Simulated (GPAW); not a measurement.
# 2H-ScCl2 monolayer: work function by functional and basis, part 2 of 2

Wanted: work functions and dipole of 2H-ScCl2 monolayer, with the cost of each level.

GPAW 26.7.0; GPAW, PAW setups; layer in a repeated cell with vacuum, relaxation of atoms and in-plane cell (the session's first sound run).

So far, upper work function (eV): step 3 (the slab's potential, PBE, GPAW) 4.23; step 6 (RPBE) 4.11; step 7 (GPAW, PAW setups) 4.46; step 8 (revPBE) 4.11; step 9 (mode fd, grid spacing 0.18 Å, PBE, GPAW) 4.23.

## (10) Atomic orbitals: mode = "lcao"

Level of this step: GPAW, PAW setups; slab in vacuum (GPAW).

Atom-centred orbitals end a few angstrom from the surface, which tests how much the density's tail matters.

run.py reads:

```python
import json
import numpy as np
from ase import Atoms
from gpaw import GPAW

slab = Atoms(
    ['Cl', 'Sc', 'Cl'],
    positions=[
        [-0.00000, 2.02936, 9.00000],
        [0.00000, 0.00000, 10.60627],
        [-0.00000, 2.02936, 12.21253]],
    cell=[[3.51496, -0.0, 0.0], [-1.75748, 3.04405, 0.0], [0.0, 0.0, 21.2125]],
    pbc=[True, True, False])

slab.calc = GPAW(mode='lcao', basis='dzp', h=0.18, xc='PBE', kpts={'size': (9, 9, 1), 'gamma': True},
                 occupations={'name': 'fermi-dirac', 'width': 0.05}, nbands='120%',
                 convergence={'density': 1e-05}, maxiter=200,
                 poissonsolver={'dipolelayer': 'xy'},
                 symmetry={'tolerance': 1e-3}, txt='slab.txt')
result = {}
energy = slab.get_potential_energy()
fermi = slab.calc.get_fermi_level()
v = slab.calc.get_electrostatic_potential().mean((0, 1)) - fermi
n = slab.calc.get_pseudo_density().mean((0, 1))
L = slab.cell[2, 2]
z = np.arange(len(v)) * L / len(v)
low, high = slab.positions[:, 2].min(), slab.positions[:, 2].max()
below, above = np.interp([low - 6.8, high + 6.8], z, v)
slopes = [np.interp(x, z, np.gradient(v, z)) for x in (low - 6.8, high + 6.8)]
eps = np.array([[slab.calc.get_eigenvalues(k, s) for k in range(len(slab.calc.get_ibz_k_points()))]
                for s in range(slab.calc.get_number_of_spins())]) - fermi
top, bottom = eps[eps < 0].max(), eps[eps > 0].min()
dipole = slab.get_dipole_moment()[2]
print(f'energy {energy:.4f} eV, Fermi level {fermi:.4f} eV, dipole {dipole:.5f} e A')
print(f'potential 6.8 A off the faces, from the Fermi level: lower {below:.4f} eV, upper {above:.4f} eV')
print(f'slope of the potential there: lower {slopes[0]:.5f}, upper {slopes[1]:.5f} eV/A')
print(f'nearest levels on the mesh: {top:.4f} and {bottom:.4f} eV')
print('magnetic moment', round(slab.get_magnetic_moment(), 3))
result.update(energy=energy, fermi=fermi, dipole=dipole, below=below, above=above, slopes=slopes, edges=[top, bottom],
              z=z.tolist(), v=v.tolist(), n=n.tolist(), positions=slab.positions.tolist(),
              forces=slab.get_forces(apply_constraint=False).tolist(), moments=slab.get_magnetic_moments().tolist())
json.dump(result, open('result.json', 'w'))
```

Started as:

```console
$ OMP_NUM_THREADS=1 OPENBLAS_NUM_THREADS=1 python run.py
```

Log:

```text
energy -13.2198 eV, Fermi level -4.2585 eV, dipole 0.00033 e A
potential 6.8 A off the faces, from the Fermi level: lower 4.2613 eV, upper 4.2557 eV
slope of the potential there: lower -0.00000, upper -0.00000 eV/A
nearest levels on the mesh: -0.0268 and 0.0076 eV
magnetic moment 0.0
```

Elapsed: 27 s, on 1 thread of AMD EPYC 9B45 (Zen 5), shared host; peak memory 0.24 GiB.

Numbers from this step:

```
levels nearest the Fermi level on the mesh : -0.02679, 0.007623 eV from the Fermi level
upper work function                        : 4.256 eV
lower work function                        : 4.261 eV
```

The upper face's work function is 4.256 eV, against 4.230 eV in the first plane-wave PBE run at this geometry.

## (11) All levels side by side

Times are for 1 thread of AMD EPYC 9B45 (Zen 5), shared host. Results by setting:

```tsv
no.	run	upper work function (eV)	lower work function (eV)	time	memory (GiB)
1	pw	4.230	4.235	11 s	0.2
2	vdW DF2	4.656	4.661	21 s	0.36
3	LDA	4.517	4.522	9.6 s	0.19
4	RPBE	4.111	4.116	10 s	0.19
5	optPBE vdW	4.459	4.465	18 s	0.36
6	revPBE	4.113	4.118	11 s	0.2
7	fd	4.233	4.239	43 s	0.35
8	lcao	4.256	4.261	27 s	0.24
```

## (12) Side by side

Results and costs are gathered.

This step: comparison of work functions, dipole and cost (GPAW 26.7.0).

Ladder, by row:

```tsv
step	code	work function, upper (eV)	work function, lower (eV)	dipole (e Å)	wall time (s)	peak memory (GiB)	threads
pw	GPAW	4.23	4.235	3.53e-4	10.59	0.2	1
vdW-DF2	GPAW	4.656	4.661	3.52e-4	21.17	0.36	1
LDA	GPAW	4.517	4.522	3.54e-4	9.59	0.19	1
RPBE	GPAW	4.111	4.116	3.52e-4	10.45	0.19	1
optPBE-vdW	GPAW	4.459	4.465	3.52e-4	18.3	0.36	1
revPBE	GPAW	4.113	4.118	3.53e-4	10.96	0.2	1
fd	GPAW	4.233	4.239	3.27e-4	42.74	0.35	1
lcao	GPAW	4.256	4.261	3.27e-4	26.99	0.24	1
```

## (13) A changed run

One more run, with changed settings.

This step: GPAW, PAW setups; slab in vacuum (GPAW 26.7.0).

Edit run.py of step 10 so:

```diff
@@ -3,3 +3,3 @@
 from ase import Atoms
-from gpaw import GPAW
+from gpaw import GPAW, PW
 
@@ -14,5 +14,5 @@
 
-slab.calc = GPAW(mode='lcao', basis='dzp', h=0.18, xc='PBE', kpts={'size': (9, 9, 1), 'gamma': True},
-                 occupations={'name': 'fermi-dirac', 'width': 0.05}, nbands='120%',
-                 convergence={'density': 1e-05}, maxiter=200,
+slab.calc = GPAW(mode=PW(400), xc='PBE', kpts={'size': (9, 9, 1), 'gamma': True},
+                 occupations={'name': 'fermi-dirac', 'width': 0.05}, nbands='160%',
+                 convergence={'density': 1e-05}, maxiter=75,
                  poissonsolver={'dipolelayer': 'xy'},
@@ -27,4 +27,4 @@
 low, high = slab.positions[:, 2].min(), slab.positions[:, 2].max()
-below, above = np.interp([low - 6.8, high + 6.8], z, v)
-slopes = [np.interp(x, z, np.gradient(v, z)) for x in (low - 6.8, high + 6.8)]
+below, above = np.interp([low - 1.0, high + 1.0], z, v)
+slopes = [np.interp(x, z, np.gradient(v, z)) for x in (low - 1.0, high + 1.0)]
 eps = np.array([[slab.calc.get_eigenvalues(k, s) for k in range(len(slab.calc.get_ibz_k_points()))]
@@ -34,3 +34,3 @@
 print(f'energy {energy:.4f} eV, Fermi level {fermi:.4f} eV, dipole {dipole:.5f} e A')
-print(f'potential 6.8 A off the faces, from the Fermi level: lower {below:.4f} eV, upper {above:.4f} eV')
+print(f'potential 1.0 A off the faces, from the Fermi level: lower {below:.4f} eV, upper {above:.4f} eV')
 print(f'slope of the potential there: lower {slopes[0]:.5f}, upper {slopes[1]:.5f} eV/A')
```

Log:

```text
energy -13.8771 eV, Fermi level -1.3151 eV, dipole 0.00035 e A
potential 1.0 A off the faces, from the Fermi level: lower 2.8180 eV, upper 2.8125 eV
slope of the potential there: lower -4.99342, upper 4.99298 eV/A
nearest levels on the mesh: -0.0265 and 0.0073 eV
magnetic moment 0.0
```

The job ended after 9.8 s (1 thread; peak memory 0.2 GiB).

The run finished. A setting was moved off its sound value on purpose, so it serves as a test and not as the result.

The fault put into the input: the potential probed 1 A off the face (probe = 1.0).

## (14) Summary of results

| Quantity | Value |
| --- | --- |
| work function, upper and lower face | 4.230 and 4.235 eV |
| dipole along the normal | 3.5e-4 e Å |

With plane waves and PBE the work function is 4.23 eV on the upper face and 4.24 eV on the lower. Over the sound runs of the table the upper face's work function spans 4.111 (RPBE) to 4.656 eV (vdW-DF2). The small printed dipole stands for a step of -6.0 meV from the lower to the upper face, and the probes find -5.6 meV; values this small are near the numerical noise of both. The cell holds an odd number of electrons, so without spin polarisation it must come out metallic and without a moment, whatever its true state. The layer's cell and atoms come from the relaxation; spin-orbit coupling and temperature are left out.

[Logs are printed without paths, hosts, clocks, repeated set-up lines and the standing remarks that a program may print on its own settings, such as how far it seeks lower states.]

[Hosts, paths, dates, database ids (printed as entryN), source tags and the programs' standing remarks are cut or masked in the printed files.]
